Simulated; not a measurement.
# C on Ca(110): change of the work function, part 4 of 5

How does C on the longbridge site change the work function of Ca(110) as the layer fills?

Plane-wave DFT, PBE, built-in PAW (the session's first sound run).

So far, work function, upper face (eV): step 2 (the clean slab) 2.83; step 3 (46 atoms, coverage 0.111 ML, cell 3x3) 2.75; step 4 (21 atoms, coverage 0.25 ML, cell 2x2) 2.65.

In doubt: Bader basins on short bonds can need a finer grid (steps 5, 6), which would bear on Bader charges.

### 5. Adsorbate added, k-mesh 3×4×1, coverage 0.5 ML

System of this step: Ca10C (C/Ca(110)). The cell holds 22 atoms: 20 Ca and 2 C. Cell: a = 11.160 Å, b = 7.891 Å, c = 26.173 Å, α = 90.0°, β = 90.0°, γ = 90.0°. Vacuum lies along c.

Another coverage, to see how the dipoles act on each other as their distance changes.

input.yaml reads:

```yaml
crystal:
  lattice:
    - [11.16, 0.0, 0.0]
    - [0.0, 7.891311678, 0.0]
    - [0.0, 0.0, 26.1727890428]
  atoms:
    - { symbol: Ca, position: [0.0, 0.0, 0.3438685875] }
    - { symbol: Ca, position: [0.25, 0.25, 0.4192456486] }
    - { symbol: Ca, position: [0.0, 0.0, 0.4915051857] }
    - { symbol: Ca, position: [0.25, 0.25, 0.5654441803] }
    - { symbol: Ca, position: [0.0, 0.0, 0.637027602] }
    - { symbol: Ca, position: [0.0, 0.5, 0.3438685875] }
    - { symbol: Ca, position: [0.25, 0.75, 0.4192456486] }
    - { symbol: Ca, position: [0.0, 0.5, 0.4915051857] }
    - { symbol: Ca, position: [0.25, 0.75, 0.5654441803] }
    - { symbol: Ca, position: [0.0, 0.5, 0.637027602] }
    - { symbol: Ca, position: [0.5, 0.0, 0.3438685875] }
    - { symbol: Ca, position: [0.75, 0.25, 0.4192456486] }
    - { symbol: Ca, position: [0.5, 0.0, 0.4915051857] }
    - { symbol: Ca, position: [0.75, 0.25, 0.5654441803] }
    - { symbol: Ca, position: [0.5, 0.0, 0.637027602] }
    - { symbol: Ca, position: [0.5, 0.5, 0.3438685875] }
    - { symbol: Ca, position: [0.75, 0.75, 0.4192456486] }
    - { symbol: Ca, position: [0.5, 0.5, 0.4915051857] }
    - { symbol: Ca, position: [0.75, 0.75, 0.5654441803] }
    - { symbol: Ca, position: [0.5, 0.5, 0.637027602] }
    - { symbol: C, position: [0.25, 0.0, 0.6561314125] }
    - { symbol: C, position: [0.75, 0.5, 0.6561314125] }
kpoints:
  mp_grid: { grid: [3, 4, 1] }
hamiltonian:
  xc: pbe
scf:
  occupations: { method: fermi_dirac, width: 0.1 }
  convergence: { dr2_threshold: 1.0e-08 }
efield:
  axis: 3
  dipole_correction: true
  ramp_position: 0.97
  ramp_width: 0.06
relax:
  f_tol: 0.02
  max_steps: 60
  constraints: [{ sites: [0, 1, 5, 6, 10, 11, 15, 16] }]
output:
  bader: true
  dos: { projected: true, e_range: [-8, 4] }
  write_potential: true
  write_density: true
  volumetric_format: npy
```

The run is started by

```
> dft run input.yaml --threads 4 --pin off --max-ram 12288MiB --backend cpu --events-out ev --progress --plain --runs-dir out
```

Numbers of over 12 decimals in the logs are rounded to 6 here.

What it wrote:

```text
[...]
Crystal: 22 atoms, lattice volume = 2304.960 Å³
Basis set: ecut = 420 eV, 45057 PW (Γ), exchange–correlation on 150×108×360 points (8 copies of the dense FFT grid, shifted against one another)
Bands: 126, of which v1, the nominal top of the filled ones, is band 104 counted from 1 (103 counted from 0)
Symmetry: 8 space group operations
[...]
2     Ca      0.0433     0.0000
     3     Ca      0.8222     0.0005
     4     Ca      0.5828     0.0005
     5     Ca     -0.2298     0.0000
     6     Ca      0.0032     0.0000
     7     Ca      0.0433     0.0000
[...]
18     Ca      0.8222     0.0005
    19     Ca      0.5828     0.0005
    20      C     -2.4432     0.0019
    21      C     -2.4432     0.0019
  estimated error of the sums over rays = 6.0e-4 e
[key lines of the parts left out:]
SCF converged after 9 iterations
Free energy (F): -36831.622118 eV
Fermi energy:    0.256979 eV
Dipole field:    D = 0.010664 V/Å  (p = 0.135841 e·Å, saw-weighted, corrected)
Work function:   Φ+ = 2.4896 eV   Φ− = 2.7687 eV
```

It took 8 min on 4 threads of Arm Neoverse V2, shared host; peak memory 5.7 GiB; 32 min of CPU time.

Step by step:

```csv
step,energy less that of the first step (eV),largest force component (eV/Å)
1,0.0000,1.9378
2,-1.5668,1.8864
3,-3.1040,1.5905
4,-4.1250,0.8466
5,-4.7038,0.4739
6,-4.8725,0.3463
7,-4.9883,0.1396
8,-5.0258,0.0156
9,-5.0289,0.0341
10,-5.0302,0.0119
```

Forces are held to the 8 operations that the run works with; a distortion that breaks them can't arise in this run.

The atoms that moved most (Å):

```csv
atom,dx,dy,dz,length
C21,0.000,0.000,-1.490,1.490
C22,0.000,0.000,-1.490,1.490
Ca15,-0.749,0.000,0.049,0.750
Ca20,0.749,0.000,0.049,0.750
Ca5,0.749,0.000,0.049,0.750
Ca10,-0.749,0.000,0.049,0.750
Ca8,-0.187,0.000,0.089,0.207
Ca3,0.187,0.000,0.089,0.207
```

The relaxed structure:

```cif
data_structure
_symmetry_space_group_name_H-M 'P 1'
_symmetry_Int_Tables_number 1
_cell_length_a 11.1600
_cell_length_b 7.8913
_cell_length_c 26.1728
_cell_angle_alpha 90.000
_cell_angle_beta 90.000
_cell_angle_gamma 90.000
_cell_volume 2304.96
loop_
_atom_site_label
_atom_site_type_symbol
_atom_site_fract_x
_atom_site_fract_y
_atom_site_fract_z
_atom_site_occupancy
Ca1 Ca 0.00000 0.00000 0.34387 1
Ca2 Ca 0.25000 0.25000 0.41925 1
Ca3 Ca 0.01678 0.00000 0.49490 1
Ca4 Ca 0.25000 0.26912 0.56583 1
Ca5 Ca 0.06707 0.00000 0.63890 1
Ca6 Ca 0.00000 0.50000 0.34387 1
Ca7 Ca 0.25000 0.75000 0.41925 1
Ca8 Ca 0.98322 0.50000 0.49490 1
Ca9 Ca 0.25000 0.73088 0.56583 1
Ca10 Ca 0.93293 0.50000 0.63890 1
Ca11 Ca 0.50000 0.00000 0.34387 1
Ca12 Ca 0.75000 0.25000 0.41925 1
Ca13 Ca 0.48322 0.00000 0.49490 1
Ca14 Ca 0.75000 0.23088 0.56583 1
Ca15 Ca 0.43293 0.00000 0.63890 1
Ca16 Ca 0.50000 0.50000 0.34387 1
Ca17 Ca 0.75000 0.75000 0.41925 1
Ca18 Ca 0.51678 0.50000 0.49490 1
Ca19 Ca 0.75000 0.76912 0.56583 1
Ca20 Ca 0.56707 0.50000 0.63890 1
C21 C 0.25000 0.00000 0.59920 1
C22 C 0.75000 0.50000 0.59920 1
```

The density of states has structure finer than the step of the table below, so its rows give means over 0.25 eV, whole bins alone (the curve runs from -8 to 0.81 eV). Peaks (eV: height): -0.420: 32.0, -0.090: 40.5, 0.120: 51.3, 0.240: 152, 0.450: 42.6, 0.630: 75.9, 0.780: 121.

Table of density of states by energy, zero at the Fermi level; means over each step:

```csv
energy (eV),density of states (states/eV a cell)
-3.75,0
-3.50,1.55
-3.25,3.86
-3.00,3.87
-2.75,4.77
-2.50,3.40
-2.25,14.3
-2.00,9.32
-1.75,12.9
-1.50,20.9
-1.25,17.4
-1.00,17.8
-0.75,15.7
-0.50,19.7
-0.25,14.8
0.00,24.9
0.25,38.0
0.50,35.6
```

The relaxation took 10 steps and lowered the energy by 5.0 eV; the largest force on the free atoms ends at 0.012 eV/Å.

The covered face has 2.49 eV, -0.34 eV against the clean one; the bare back face has moved by -0.06 eV, a measure of how thin the slab is. The added atoms end 1.0 Å under the highest substrate atom on average, so this is no overlayer any more.

### 6. Adsorbate added, k-mesh 6×8×1, coverage 1 ML

System of this step: Ca5C (C/Ca(110)). The cell holds 6 atoms: 5 Ca and 1 C. Its edges and angles: a = 5.580 Å, b = 3.946 Å, c = 26.173 Å, α = 90.0°, β = 90.0°, γ = 90.0°. Vacuum lies along c.

Another coverage, to see how the dipoles act on each other as their distance changes.

input.yaml, the sections that differ from step 5:

```yaml
crystal:
  lattice:
    - [5.58, 0.0, 0.0]
    - [0.0, 3.945655839, 0.0]
    - [0.0, 0.0, 26.1727890428]
  atoms:
    - { symbol: Ca, position: [0.0, 0.0, 0.3438685875] }
    - { symbol: Ca, position: [0.5, 0.5, 0.4192456486] }
    - { symbol: Ca, position: [0.0, 0.0, 0.4915051857] }
    - { symbol: Ca, position: [0.5, 0.5, 0.5654441803] }
    - { symbol: Ca, position: [0.0, 0.0, 0.637027602] }
    - { symbol: C, position: [0.5, 0.0, 0.6561314125] }
kpoints:
  mp_grid: { grid: [6, 8, 1] }
relax:
  f_tol: 0.02
  max_steps: 60
  constraints: [{ sites: [0, 1] }]
output:
  bader: true
  write_potential: true
  write_density: true
  volumetric_format: npy
# hamiltonian, scf, efield: as in step 5
```

What it wrote:

```text
[...]
Crystal: 6 atoms, lattice volume = 576.240 Å³
Basis set: ecut = 420 eV, 11301 PW (Γ), exchange–correlation on 80×54×360 points (8 copies of the dense FFT grid, shifted against one another)
Bands: 33, of which v1, the nominal top of the filled ones, is band 27 counted from 1 (26 counted from 0)
Symmetry: 4 space group operations
[...]
- { symbol: Ca, position: [0.0, 0.0, 0.634939] }
    - { symbol: C, position: [0.5, 0.0, 0.622782] }
--- Bader charges: 6 sites ---
  site symbol  charge [e]  shift [e]
     0     Ca     -0.3309     0.0000
     1     Ca      0.1450     0.0000
     2     Ca      0.0582     0.0000
     3     Ca      1.1496     0.0005
     4     Ca      0.9560     0.0001
     5      C     -1.9779     0.0004
  estimated error of the sums over rays = 6.2e-4 e
[key lines of the parts left out:]
SCF converged after 8 iterations
Free energy (F): -9331.364444 eV
Fermi energy:    0.080169 eV
Dipole field:    D = -0.009444 V/Å  (p = -0.030074 e·Å, saw-weighted, corrected)
Work function:   Φ+ = 3.0191 eV   Φ− = 2.7719 eV
```

Wall time 60 s (4 threads); peak memory 0.88 GiB; 3.9 min of CPU time.

Step by step:

```csv
step,energy less that of the first step (eV),largest force component (eV/Å)
1,0.0000,1.9090
2,-0.5652,1.7206
3,-1.0516,1.2214
4,-1.2816,0.3235
5,-1.3054,0.1761
6,-1.3100,0.0077
7,-1.3101,0.0098
```

Forces are held to the 4 operations that the run works with; a distortion that breaks them can't arise in this run.

The atoms that moved most (Å):

```csv
atom,dx,dy,dz,length
C6,0.000,0.000,-0.873,0.873
Ca4,0.000,0.000,0.191,0.191
Ca5,0.000,0.000,-0.055,0.055
Ca3,0.000,0.000,-0.022,0.022
```

Final coordinates:

```xyz
6
Lattice="5.5800 0.0000 0.0000 0.0000 3.9457 0.0000 0.0000 0.0000 26.1728" Properties=species:S:1:pos:R:3
Ca    0.0000    0.0000    9.0000
Ca    2.7900    1.9728   10.9728
Ca    0.0000    0.0000   12.8420
Ca    2.7900    1.9728   14.9906
Ca    0.0000    0.0000   16.6181
C     2.7900    0.0000   16.2999
```

Running mean over 1.973 Å of the planar mean; the ramp of the sawtooth is left out. Table of electron's electrostatic potential energy less the Fermi level by z:

z (Å), electron's electrostatic potential energy less the Fermi level (eV) and a bar from the least value:
```
        4       2.77 #############################
        5       2.75 #############################
        6       2.66 #############################
        7       2.12 ##########################
        8      -0.40 #################
        9      -2.79 #######
       10      -2.94 ######
       11      -2.91 #######
       12      -3.23 #####
       13      -2.79 #######
       14      -1.97 ##########
       15      -2.69 #######
       16      -4.57 
       17      -2.68 #######
       18       1.63 #########################
       19       2.84 #############################
       20       2.99 ##############################
       21       3.02 ##############################
       22       3.02 ##############################
       23       3.02 ##############################
```

The relaxation took 7 steps and lowered the energy by 1.3 eV; the largest force on the free atoms ends at 0.0098 eV/Å.

The covered face has 3.02 eV, +0.19 eV against the clean one; the bare back face has moved by -0.05 eV, a measure of how thin the slab is. The added atoms end 0.3 Å under the highest substrate atom on average, so this is no overlayer any more.

### 7. Work function against coverage

This step: plane-wave DFT, PBE, built-in PAW; work function against coverage.

The runs are now put side by side.

Numbers from this step:

| Property | Result |
| --- | --- |
| work function of the clean face | 2.831 eV |
| largest change of the work function | -0.3412 eV |

The work function of the covered face by coverage:

```csv
coverage (adsorbates/nm²),work function of the covered face (eV)
0.00,2.83
0.50,2.75
1.14,2.65
2.27,2.49
4.54,3.02
```

The dipole per adsorbate comes from the change of the cell's dipole. Coverage, by row:

```csv
coverage (1/nm²),coverage (ML),work function (eV),change (eV),"dipole per adsorbate, positive end outwards (debye)",mean height of the added atoms over the highest substrate atom (Å)
0.5046,0.1111,2.754,-0.07699,0.353,-0.8959
1.135,0.25,2.654,-0.1766,0.367,-0.8898
2.271,0.5,2.49,-0.3412,0.334,-1.039
4.542,1,3.019,0.1883,-0.141,-0.3182
```

### 8. The 0.25 ML cell at another level of theory, cutoff 420 eV, functional revpbe

This step: plane-wave DFT, revPBE, built-in PAW.

System of this step: Ca20C (C/Ca(110)). The cell holds 21 atoms: 20 Ca and 1 C. Cell: a = 11.160 Å, b = 7.891 Å, c = 26.173 Å, α = 90.0°, β = 90.0°, γ = 90.0°. Vacuum lies along c.

The geometry is kept and the functional is revPBE.

input.yaml reads:

```yaml
crystal:
  lattice:
    - [11.16, 0.0, 0.0]
    - [0.0, 7.891311678, 0.0]
    - [0.0, 0.0, 26.1727890428]
  atoms:
    - { symbol: Ca, position: [0.0, 0.0, 0.3438685875] }
    - { symbol: Ca, position: [0.25, 0.25, 0.4192456486] }
    - { symbol: Ca, position: [0.0031066477, 0.0, 0.4943866732] }
    - { symbol: Ca, position: [0.25, 0.257715131, 0.564537208] }
    - { symbol: Ca, position: [0.0599629318, 0.0, 0.6401218017] }
    - { symbol: Ca, position: [0.0, 0.5, 0.3438685875] }
    - { symbol: Ca, position: [0.25, 0.75, 0.4192456486] }
    - { symbol: Ca, position: [-0.0066897113, 0.5, 0.4907288344] }
    - { symbol: Ca, position: [0.25, 0.742284869, 0.564537208] }
    - { symbol: Ca, position: [-0.0147490729, 0.5, 0.6376407266] }
    - { symbol: Ca, position: [0.5, 0.0, 0.3438685875] }
    - { symbol: Ca, position: [0.75, 0.25, 0.4192456486] }
    - { symbol: Ca, position: [0.4968933523, 0.0, 0.4943866732] }
    - { symbol: Ca, position: [0.75, 0.2430819237, 0.5675474132] }
    - { symbol: Ca, position: [0.4400370682, 0.0, 0.6401218017] }
    - { symbol: Ca, position: [0.5, 0.5, 0.3438685875] }
    - { symbol: Ca, position: [0.75, 0.75, 0.4192456486] }
    - { symbol: Ca, position: [0.5066897113, 0.5, 0.4907288344] }
    - { symbol: Ca, position: [0.75, 0.7569180763, 0.5675474132] }
    - { symbol: Ca, position: [0.5147490729, 0.5, 0.6376407266] }
    - { symbol: C, position: [0.25, 0.0, 0.6061242386] }
kpoints:
  mp_grid: { grid: [3, 4, 1] }
hamiltonian:
  xc: revpbe
scf:
  occupations: { method: fermi_dirac, width: 0.1 }
  convergence: { dr2_threshold: 1.0e-08 }
efield:
  axis: 3
  dipole_correction: true
  ramp_position: 0.97
  ramp_width: 0.06
output:
  write_potential: true
  write_density: true
  volumetric_format: npy
```

What it wrote:

```text
[...]
Crystal: 21 atoms, lattice volume = 2304.960 Å³
Basis set: ecut = 420 eV, 45057 PW (Γ)
Bands: 123, of which v1, the nominal top of the filled ones, is band 102 counted from 1 (101 counted from 0)
Symmetry: 4 space group operations
[...]
k-points: 6 of 12
[...]
SCF iter   1: F=—  HF=-36645.303807 eV  |F-HF|=—  |Δ(HF+E_count)|=         —  Δρ=1.68e-3  dr2=1.25e0  ethr=1.77e-3  p=0.041 e·Å  D=3.25e-3 V/Å  ΔV_dip=-0.09 eV  dr2_dipole=8.70e-2  V_vac-E_F(+/−)=2.37/2.45 eV  ⟨swp⟩=18.3  Hψ=4883  notcnv=0
[...]
SCF iter  11: F=-36645.254417 eV  HF=-36645.254417 eV  |F-HF|=2.76e-10  |Δ(HF+E_count)|=   5.17e-9  Δρ=1.23e-7  dr2=8.70e-10  ethr=4.90e-12  p=0.077 e·Å  D=6.05e-3 V/Å  ΔV_dip=-0.16 eV  dr2_dipole=2.54e-11  V_vac-E_F(+/−)=2.57/2.73 eV  ⟨swp⟩=2.3  Hψ=1385  notcnv=0
SCF 1 converged in 11 iterations: F = -36645.254417 eV  dr2 = 8.70e-10
[...]
SCF converged after 11 iterations
Free energy (F): -36645.254417 eV
[...]
Internal energy: -36644.381497 eV  (E = F + TS)
E sigma→0 (E₀):  -36644.817957 eV
Entropy (-TS):   -0.872920 eV (-41.568 meV/atom)
Fermi energy:    0.269898 eV
Dipole field:    D = 0.006043 V/Å  (p = 0.076976 e·Å, saw-weighted, corrected)
Work function:   Φ+ = 2.5736 eV   Φ− = 2.7317 eV
[...]
--- Band table (eV; the first three rows and the last of 6) ---
  k-point 0: bands = [... 98 lower, -0.0822, 0.0708, 0.0988, 0.2159, 0.2539, 0.2864, 0.3488, 0.4765, ... 17 higher]
  k-point 1: bands = [... 98 lower, -0.0230, 0.1027, 0.2127, 0.2744, 0.3020, 0.4105, 0.5662, 0.6307, ... 17 higher]
  k-point 2: bands = [... 98 lower, -0.1204, 0.1667, 0.1771, 0.3815, 0.3823, 0.4479, 0.4656, 0.6353, ... 17 higher]
  k-point 5: bands = [... 98 lower, -0.0716, 0.1545, 0.1623, 0.2765, 0.2948, 0.4639, 0.4958, 0.5537, ... 17 higher]
```

Run time: 74 s. Hardware: 4 threads; peak memory 5.4 GiB; 4.9 min of CPU time.

Reading the cycles: dr2 is the Hartree energy of the density residual (eV), the measure of convergence; HF is the Harris–Foulkes estimate of the energy, which meets the free energy F at convergence.

This step gave:

```
energy at zero smearing        : -36644.8180 eV
work function, upper face      : 2.574 eV
work function, lower face      : 2.732 eV
dipole along the normal        : 0.07698 e·Å
step between the vacuum levels : -0.1582 eV
```

The work function comes to 2.57 eV, -0.08 eV from the first level.

### 9. The 0.25 ML cell at another level of theory, cutoff 420 eV, functional RPBE

This step: plane-wave DFT, RPBE, built-in PAW.

The geometry is kept and the functional is RPBE.

Edit input.yaml of step 8 so:

```diff
@@ -30,3 +30,3 @@
 hamiltonian:
-  xc: revpbe
+  xc: rpbe
 scf:
```

What it wrote:

```text
[...]
Crystal: 21 atoms, lattice volume = 2304.960 Å³
Basis set: ecut = 420 eV, 45057 PW (Γ)
Bands: 123, of which v1, the nominal top of the filled ones, is band 102 counted from 1 (101 counted from 0)
Symmetry: 4 space group operations
[...]
k-points: 6 of 12
[...]
SCF iter   1: F=—  HF=-36670.390281 eV  |F-HF|=—  |Δ(HF+E_count)|=         —  Δρ=1.80e-3  dr2=1.35e0  ethr=1.77e-3  p=0.041 e·Å  D=3.25e-3 V/Å  ΔV_dip=-0.09 eV  dr2_dipole=8.70e-2  V_vac-E_F(+/−)=2.35/2.43 eV  ⟨swp⟩=18.3  Hψ=4896  notcnv=0
[...]
SCF iter  11: F=-36670.334864 eV  HF=-36670.334864 eV  |F-HF|=2.84e-10  |Δ(HF+E_count)|=   5.77e-9  Δρ=1.38e-7  dr2=1.10e-9  ethr=4.90e-12  p=0.076 e·Å  D=5.96e-3 V/Å  ΔV_dip=-0.16 eV  dr2_dipole=3.24e-11  V_vac-E_F(+/−)=2.58/2.73 eV  ⟨swp⟩=2.3  Hψ=1392  notcnv=0
SCF 1 converged in 11 iterations: F = -36670.334864 eV  dr2 = 1.10e-9
[...]
SCF converged after 11 iterations
Free energy (F): -36670.334864 eV
[...]
Internal energy: -36669.462904 eV  (E = F + TS)
E sigma→0 (E₀):  -36669.898884 eV
Entropy (-TS):   -0.871961 eV (-41.522 meV/atom)
Fermi energy:    0.279577 eV
Dipole field:    D = 0.005958 V/Å  (p = 0.075899 e·Å, saw-weighted, corrected)
Work function:   Φ+ = 2.5757 eV   Φ− = 2.7316 eV
[...]
--- Band table (eV; the first three rows and the last of 6) ---
  k-point 0: bands = [... 98 lower, -0.0693, 0.0755, 0.1090, 0.2226, 0.2618, 0.2941, 0.3590, 0.4888, ... 17 higher]
  k-point 1: bands = [... 98 lower, -0.0139, 0.1117, 0.2238, 0.2849, 0.3099, 0.4206, 0.5766, 0.6411, ... 17 higher]
  k-point 2: bands = [... 98 lower, -0.1067, 0.1772, 0.1867, 0.3896, 0.3919, 0.4567, 0.4752, 0.6446, ... 17 higher]
  k-point 5: bands = [... 98 lower, -0.0616, 0.1646, 0.1717, 0.2863, 0.3054, 0.4733, 0.5067, 0.5632, ... 17 higher]
```

It took 74 s on 4 threads; peak memory 5.4 GiB; 4.9 min of CPU time.

This step gave:

```
energy at zero smearing        : -36669.8989 eV
work function, upper face      : 2.576 eV
dipole along the normal        : 0.07590 e·Å
step between the vacuum levels : -0.1559 eV
```

The work function comes to 2.58 eV, -0.08 eV from the first level.

### 10. The 0.25 ML cell at another level of theory, cutoff 1115.67 eV, functional PBE

This step: plane-wave DFT, PBE, norm-conserving.

The geometry is kept and the functional is PBE; other changes against the main runs: norm-conserving files and cutoff 420 → 1115.67.

Edit input.yaml of step 9 so:

```diff
@@ -30,3 +30,4 @@
 hamiltonian:
-  xc: rpbe
+  xc: pbe
+  pseudopotentials: { kind: nc }
 scf:
```

What it wrote:

```text
[...]
Crystal: 21 atoms, lattice volume = 2304.960 Å³
Basis set: ecut = 1115.666836 eV, 195177 PW (Γ)
Bands: 123, of which v1, the nominal top of the filled ones, is band 102 counted from 1 (101 counted from 0)
Symmetry: 4 space group operations
[...]
k-points: 6 of 12
[...]
k-point 0: bands = [... 98 lower, -0.1339, 0.0360, 0.0424, 0.1758, 0.2059, 0.2414, 0.2931, 0.4097, ... 17 higher]
  k-point 1: bands = [... 98 lower, -0.0737, 0.0522, 0.1532, 0.2184, 0.2579, 0.3517, 0.5064, 0.5744, ... 17 higher]
  k-point 2: bands = [... 98 lower, -0.1894, 0.1090, 0.1262, 0.3291, 0.3353, 0.3994, 0.4118, 0.5775, ... 17 higher]
  k-point 5: bands = [... 98 lower, -0.1263, 0.0999, 0.1096, 0.2248, 0.2379, 0.4089, 0.4385, 0.5037, ... 17 higher]
[key lines of the parts left out:]
SCF converged after 13 iterations
Free energy (F): -21225.771638 eV
Fermi energy:    0.216313 eV
Dipole field:    D = 0.005745 V/Å  (p = 0.073176 e·Å, saw-weighted, corrected)
Work function:   Φ+ = 2.6540 eV   Φ− = 2.8043 eV
```

Elapsed: 8.2 min, on 4 threads; peak memory 11 GiB.

The work function comes to 2.65 eV, -0.00 eV from the first level.

(Part 4 of 5 ends here.)

[Logs are printed without paths, hosts, clocks, repeated set-up lines and the standing remarks that a program may print on its own settings, such as how far it seeks lower states.]

[Hosts, paths, dates, database ids (printed as entryN), source tags and the programs' standing remarks are cut or masked in the printed files.]

[Maps of the electrostatic potential energy from the program leave out the sawtooth potential of an applied field or a dipole correction, so their vacuum need not be flat; planar profiles and work functions include it.]

[The density of states shown here was stored with 400 of the rows of the run's finer table, so its peaks can read low, often by over a quarter, or be missed, and its means over a window can be off by a tenth or more.]
